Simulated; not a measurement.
## Conductance against length: (C≡C)1 chain with amine ends, between Au (111) faces with adatoms, and longer members

How fast does the conductance fall as the molecule grows?

Method: DFT PBE, plane waves, PAW; relaxation of a junction, electrodes held but for their tips, in the first sound run; inputs show where later runs differ.

### Step 1. The structure

The cell holds 82 atoms: 74 Au, 2 N, 2 C and 4 H. Its edges and angles: a = 8.825 Å, b = 8.825 Å, c = 28.000 Å, α = 90.0°, β = 90.0°, γ = 60.0°. Electrodes: Au (111) 3x3 face with an adatom; the apex atoms were set 6.721 Å apart; the free molecule is NC#CN. Regions: lower lead, 37 atoms (37 Au); bridge, 8 atoms (2 N, 2 C and 4 H); upper lead, 37 atoms (37 Au). The structure is stacked along c, and the current runs across the ab planes.

### Step 2. Relaxing the junction, 82 atoms, molecule oligoyne 1, amine ends, units 1

The bridge and the electrodes' tips relax, while 72 atoms stay at the lead's spacing, so that the ends still repeat as a lead.

Contents of input.yaml:

```yaml
crystal:
  lattice:
    - [8.8246926292, 0.0, 0.0]
    - [4.4123463146, 7.6424079975, 0.0]
    - [0.0, 0.0, 28.0003241269]
  atoms:
    - { symbol: Au, position: [0.722222222, 0.722222222, 0.0] }
    - { symbol: Au, position: [0.722222222, 0.055555556, 0.0] }
    - { symbol: Au, position: [0.722222222, 0.388888889, 0.0] }
    - { symbol: Au, position: [0.055555556, 0.722222222, 0.0] }
    - { symbol: Au, position: [0.055555556, 0.055555556, 0.0] }
    - { symbol: Au, position: [0.055555556, 0.388888889, 0.0] }
    - { symbol: Au, position: [0.388888889, 0.722222222, 0.0] }
    - { symbol: Au, position: [0.388888889, 0.055555556, 0.0] }
    - { symbol: Au, position: [0.388888889, 0.388888889, 0.0] }
    - { symbol: Au, position: [0.833333333, 0.833333333, 0.085776761] }
    - { symbol: Au, position: [0.833333333, 0.166666667, 0.085776761] }
    - { symbol: Au, position: [0.833333333, 0.5, 0.085776761] }
    - { symbol: Au, position: [0.166666667, 0.833333333, 0.085776761] }
    - { symbol: Au, position: [0.166666667, 0.166666667, 0.085776761] }
    - { symbol: Au, position: [0.166666667, 0.5, 0.085776761] }
    - { symbol: Au, position: [0.5, 0.833333333, 0.085776761] }
    - { symbol: Au, position: [0.5, 0.166666667, 0.085776761] }
    - { symbol: Au, position: [0.5, 0.5, 0.085776761] }
    - { symbol: Au, position: [0.944444444, 0.944444444, 0.171553523] }
    - { symbol: Au, position: [0.944444444, 0.277777778, 0.171553523] }
    - { symbol: Au, position: [0.944444444, 0.611111111, 0.171553523] }
    - { symbol: Au, position: [0.277777778, 0.944444444, 0.171553523] }
    - { symbol: Au, position: [0.277777778, 0.277777778, 0.171553523] }
    - { symbol: Au, position: [0.277777778, 0.611111111, 0.171553523] }
    - { symbol: Au, position: [0.611111111, 0.944444444, 0.171553523] }
    - { symbol: Au, position: [0.611111111, 0.277777778, 0.171553523] }
    - { symbol: Au, position: [0.611111111, 0.611111111, 0.171553523] }
    - { symbol: Au, position: [0.055555556, 0.055555556, 0.257330284] }
    - { symbol: Au, position: [0.055555556, 0.388888889, 0.257330284] }
    - { symbol: Au, position: [0.055555556, 0.722222222, 0.257330284] }
    - { symbol: Au, position: [0.388888889, 0.055555556, 0.257330284] }
    - { symbol: Au, position: [0.388888889, 0.388888889, 0.257330284] }
    - { symbol: Au, position: [0.388888889, 0.722222222, 0.257330284] }
    - { symbol: Au, position: [0.722222222, 0.055555556, 0.257330284] }
    - { symbol: Au, position: [0.722222222, 0.388888889, 0.257330284] }
    - { symbol: Au, position: [0.722222222, 0.722222222, 0.257330284] }
    - { symbol: Au, position: [0.5, 0.5, 0.337102672] }
    - { symbol: "N", position: [0.350081135, 0.499998845, 0.400543534] }
    - { symbol: C, position: [0.456503349, 0.499998347, 0.440640721] }
    - { symbol: C, position: [0.54349869, 0.499998335, 0.473582581] }
    - { symbol: "N", position: [0.649920338, 0.499998836, 0.513679778] }
    - { symbol: H, position: [0.228226721, 0.607588178, 0.399726213] }
    - { symbol: H, position: [0.335816321, 0.392409394, 0.399725854] }
    - { symbol: H, position: [0.664185402, 0.607588204, 0.514497157] }
    - { symbol: H, position: [0.771774597, 0.39240937, 0.514497495] }
    - { symbol: Au, position: [0.5, 0.5, 0.577120567] }
    - { symbol: Au, position: [0.277777778, 0.277777778, 0.656892955] }
    - { symbol: Au, position: [0.277777778, 0.611111111, 0.656892955] }
    - { symbol: Au, position: [0.277777778, 0.944444444, 0.656892955] }
    - { symbol: Au, position: [0.611111111, 0.277777778, 0.656892955] }
    - { symbol: Au, position: [0.611111111, 0.611111111, 0.656892955] }
    - { symbol: Au, position: [0.611111111, 0.944444444, 0.656892955] }
    - { symbol: Au, position: [0.944444444, 0.277777778, 0.656892955] }
    - { symbol: Au, position: [0.944444444, 0.611111111, 0.656892955] }
    - { symbol: Au, position: [0.944444444, 0.944444444, 0.656892955] }
    - { symbol: Au, position: [0.388888889, 0.388888889, 0.742669716] }
    - { symbol: Au, position: [0.388888889, 0.722222222, 0.742669716] }
    - { symbol: Au, position: [0.388888889, 0.055555556, 0.742669716] }
    - { symbol: Au, position: [0.722222222, 0.388888889, 0.742669716] }
    - { symbol: Au, position: [0.722222222, 0.722222222, 0.742669716] }
    - { symbol: Au, position: [0.722222222, 0.055555556, 0.742669716] }
    - { symbol: Au, position: [0.055555556, 0.388888889, 0.742669716] }
    - { symbol: Au, position: [0.055555556, 0.722222222, 0.742669716] }
    - { symbol: Au, position: [0.055555556, 0.055555556, 0.742669716] }
    - { symbol: Au, position: [0.5, 0.5, 0.828446477] }
    - { symbol: Au, position: [0.5, 0.833333333, 0.828446477] }
    - { symbol: Au, position: [0.5, 0.166666667, 0.828446477] }
    - { symbol: Au, position: [0.833333333, 0.5, 0.828446477] }
    - { symbol: Au, position: [0.833333333, 0.833333333, 0.828446477] }
    - { symbol: Au, position: [0.833333333, 0.166666667, 0.828446477] }
    - { symbol: Au, position: [0.166666667, 0.5, 0.828446477] }
    - { symbol: Au, position: [0.166666667, 0.833333333, 0.828446477] }
    - { symbol: Au, position: [0.166666667, 0.166666667, 0.828446477] }
    - { symbol: Au, position: [0.611111111, 0.611111111, 0.914223239] }
    - { symbol: Au, position: [0.611111111, 0.944444444, 0.914223239] }
    - { symbol: Au, position: [0.611111111, 0.277777778, 0.914223239] }
    - { symbol: Au, position: [0.944444444, 0.611111111, 0.914223239] }
    - { symbol: Au, position: [0.944444444, 0.944444444, 0.914223239] }
    - { symbol: Au, position: [0.944444444, 0.277777778, 0.914223239] }
    - { symbol: Au, position: [0.277777778, 0.611111111, 0.914223239] }
    - { symbol: Au, position: [0.277777778, 0.944444444, 0.914223239] }
    - { symbol: Au, position: [0.277777778, 0.277777778, 0.914223239] }
kpoints:
  mp_grid: { grid: [2, 2, 1] }
scf:
  occupations: { method: fermi_dirac, width: 0.1 }
hamiltonian:
  xc: pbe
relax:
  constraints:
    - { sites: [0, 1, 2, 3, 4, 5, 6, 7, 8, 9, 10, 11, 12, 13, 14, 15, 16, 17, 18, 19, 20, 21, 22, 23, 24, 25, 26, 27, 28, 29, 30, 31, 32, 33, 34, 35, 46, 47, 48, 49, 50, 51, 52, 53, 54, 55, 56, 57, 58, 59, 60, 61, 62, 63, 64, 65, 66, 67, 68, 69, 70, 71, 72, 73, 74, 75, 76, 77, 78, 79, 80, 81] }
  f_tol: 0.05
  max_steps: 35
```

Started as:

```sh
dft run input.yaml --threads 16 --pin off --max-ram 61440MiB --backend cuda --events-out ev --progress --plain --runs-dir out --max-vram 78GiB
```

Numbers of over 12 decimals in the logs are rounded to 6 here.

What it wrote:

```text
Warning: the atoms were moved onto the symmetric positions of the space group found under crystal.symmetry.tolerance 1.0e-5 (fractional; no operation is sought that the atoms, as they stand in a round, miss by more than twice it, and no atom is moved by as much as it), and the run uses the moved positions. Before a round's move an operation carried an atom to 2.37e-5 Å from where it should land, the largest such dist [...]
[...]
SCF 1 converged in 7 iterations: F = -974372.582933 eV  dr2 = 4.02e-6
[...]
relax step   2: F+E_penalty+E_count = -974372.93617289 eV  Δ(F+E_penalty+E_count) = -3.532e-1 eV  max|allowed force component| = 1.242e0 eV/Å  Δτ_max = 0.1919 Å  (6 SCF iters, dr2 threshold 1.00e-4 eV, accepted)
[...]
SCF 4 converged in 5 iterations: F = -974373.090406 eV  dr2 = 3.23e-6
[...]
relax step   5: F+E_penalty+E_count = -974373.07745726 eV  Δ(F+E_penalty+E_count) = +1.295e-2 eV  max|allowed force component| = 1.561e0 eV/Å  Δτ_max = 0.0823 Å  (5 SCF iters, dr2 threshold 1.84e-5 eV, rejected (line search))
[...]
SCF 7 converged in 6 iterations: F = -974373.102796 eV  dr2 = 1.65e-8
[...]
relax step   8: F+E_penalty+E_count = -974373.10582014 eV  Δ(F+E_penalty+E_count) = -3.024e-3 eV  max|allowed force component| = 1.999e-1 eV/Å  Δτ_max = 0.1464 Å  (7 SCF iters, accepted)
[...]
relax step  11: F+E_penalty+E_count = -974373.11261698 eV  Δ(F+E_penalty+E_count) = -4.121e-3 eV  max|allowed force component| = 1.593e-1 eV/Å  Δτ_max = 0.0175 Å  (4 SCF iters, dr2 threshold 9.11e-5 eV, accepted)
[...]
SCF 13 converged in 3 iterations: F = -974373.114633 eV  dr2 = 6.89e-9
[...]
relax step  14: F+E_penalty+E_count = -974373.11565843 eV  Δ(F+E_penalty+E_count) = -1.025e-3 eV  max|allowed force component| = 1.462e-2 eV/Å  Δτ_max = 0.0630 Å  (6 SCF iters, accepted)
[...]
- { symbol: Au, position: [0.277778, 0.277778, 0.171554] }
    - { symbol: Au, position: [0.277777778, 0.611111, 0.171554] }
    - { symbol: Au, position: [0.611111111, 0.944444, 0.171554] }
    - { symbol: Au, position: [0.611111111, 0.277778, 0.171554] }
    - { symbol: Au, position: [0.611111111, 0.611111, 0.171554] }
    - { symbol: Au, position: [0.055556, 0.055556, 0.257330] }
    - { symbol: Au, position: [0.055556, 0.388888889, 0.257330] }
    - { symbol: Au, position: [0.055556, 0.722222, 0.257330] }
    - { symbol: Au, position: [0.388888889, 0.055556, 0.257330] }
    - { symbol: Au, position: [0.388889, 0.388888889, 0.257330] }
    - { symbol: Au, position: [0.388889, 0.722222, 0.257330] }
    - { symbol: Au, position: [0.722222, 0.055556, 0.257330] }
    - { symbol: Au, position: [0.722222, 0.388888889, 0.257330] }
    - { symbol: Au, position: [0.722222, 0.722222, 0.257330] }
    - { symbol: Au, position: [0.513705, 0.491509, 0.333293] }
    - { symbol: N, position: [0.345887, 0.553138, 0.401330] }
    - { symbol: C, position: [0.443921, 0.519491, 0.442134] }
    - { symbol: C, position: [0.556079, 0.480509, 0.472089] }
    - { symbol: N, position: [0.654113, 0.446862, 0.512893] }
    - { symbol: H, position: [0.250550, 0.681664, 0.398156] }
    - { symbol: H, position: [0.288421, 0.477470, 0.398417] }
    - { symbol: H, position: [0.711579, 0.522530, 0.515807] }
    - { symbol: H, position: [0.749450, 0.318336, 0.516068] }
    - { symbol: Au, position: [0.486295, 0.508491, 0.580930] }
    - { symbol: Au, position: [0.277778, 0.277778, 0.656893] }
    - { symbol: Au, position: [0.277777778, 0.611111, 0.656893] }
    - { symbol: Au, position: [0.277778, 0.944444, 0.656893] }
    - { symbol: Au, position: [0.611111111, 0.277778, 0.656893] }
    - { symbol: Au, position: [0.611111111, 0.611111, 0.656893] }
    - { symbol: Au, position: [0.611111111, 0.944444, 0.656893] }
    - { symbol: Au, position: [0.944444, 0.277778, 0.656893] }
    - { symbol: Au, position: [0.944444, 0.611111, 0.656893] }
    - { symbol: Au, position: [0.944444, 0.944444, 0.656893] }
    - { symbol: Au, position: [0.388889, 0.388888889, 0.742670] }
    - { symbol: Au, position: [0.388889, 0.722222, 0.742670] }
    - { symbol: Au, position: [0.388888889, 0.055556, 0.742670] }
    - { symbol: Au, position: [0.722222, 0.388888889, 0.742670] }
    - { symbol: Au, position: [0.722222, 0.722222, 0.742670] }
    - { symbol: Au, position: [0.722222, 0.055556, 0.742670] }
    - { symbol: Au, position: [0.055556, 0.388888889, 0.742670] }
    - { symbol: Au, position: [0.055556, 0.722222, 0.742670] }
    - { symbol: Au, position: [0.055556, 0.055556, 0.742670] }
    - { symbol: Au, position: [0.5, 0.5, 0.828446] }
    - { symbol: Au, position: [0.500000, 0.833333, 0.828446] }
    - { symbol: Au, position: [0.500000, 0.166666667, 0.828446] }
    - { symbol: Au, position: [0.833333, 0.5, 0.828446] }
    - { symbol: Au, position: [0.833333, 0.833333, 0.828446] }
    - { symbol: Au, position: [0.833333, 0.166666667, 0.828446] }
    - { symbol: Au, position: [0.166666667, 0.5, 0.828446] }
    - { symbol: Au, position: [0.166666667, 0.833333, 0.828446] }
    - { symbol: Au, position: [0.166666667, 0.166666667, 0.828446] }
    - { symbol: Au, position: [0.611111111, 0.611111, 0.914223] }
    - { symbol: Au, position: [0.611111111, 0.944444, 0.914223] }
    - { symbol: Au, position: [0.611111111, 0.277778, 0.914223] }
    - { symbol: Au, position: [0.944444, 0.611111, 0.914223] }
    - { symbol: Au, position: [0.944444, 0.944444, 0.914223] }
    - { symbol: Au, position: [0.944444, 0.277778, 0.914223] }
    - { symbol: Au, position: [0.277777778, 0.611111, 0.914223] }
    - { symbol: Au, position: [0.277778, 0.944444, 0.914223] }
    - { symbol: Au, position: [0.277778, 0.277778, 0.914223] }
```

Wall time 22 s (1 × NVIDIA GB200 with 16 threads of Arm Neoverse V2, shared host); peak memory 1.9 GiB; 66 s of CPU time.

Step by step:

| step | energy less that of the first step (eV) | largest force component (eV/Å) |
| --- | --- | --- |
| 1 | 0.0000 | 2.4611 |
| 2 | -0.3532 | 1.2423 |
| 3 | -0.4719 | 0.2850 |
| 4 | -0.5075 | 0.5431 |
| 5 | -0.4945 | 1.5612 |
| 6 | -0.5179 | 0.0312 |
| 7 | -0.5199 | 0.0205 |
| 8 | -0.5229 | 0.1999 |
| 9 | -0.5240 | 0.2102 |
| 10 | -0.5256 | 0.3018 |
| 11 | -0.5297 | 0.1593 |
| 12 | -0.5317 | 0.0111 |
| 13 | -0.5317 | 0.0110 |
| 14 | -0.5327 | 0.0146 |

Relaxation step 5 was tried and not accepted.

The atoms that moved most (Å):

| atom | dx | dy | dz | length |
| --- | --- | --- | --- | --- |
| H42 | 0.524 | 0.566 | -0.044 | 0.773 |
| H45 | -0.524 | -0.566 | 0.044 | 0.773 |
| H43 | -0.043 | 0.650 | -0.037 | 0.653 |
| H44 | 0.043 | -0.650 | 0.037 | 0.652 |
| N38 | 0.197 | 0.406 | 0.022 | 0.452 |
| N41 | -0.197 | -0.406 | -0.022 | 0.452 |
| C39 | -0.025 | 0.149 | 0.042 | 0.157 |
| C40 | 0.025 | -0.149 | -0.042 | 0.157 |

This step gave:

```yaml
energy_at_zero_smearing: -974372.5159 eV
```

The largest force component on a free atom ends at 0.015 eV/Å, under the limit of 0.05. The apex atoms end 6.94 Å apart, and their nearest bridge atoms lie at 2.30 Å (Au–N) and 2.30 Å (Au–N).

[end of part 1 of 5]

[Logs are printed without paths, hosts, clocks, repeated set-up lines and the standing remarks that a program may print on its own settings, such as how far it seeks lower states.]

[Hosts, paths, dates, database ids (printed as entryN), source tags and the programs' standing remarks are cut or masked in the printed files.]
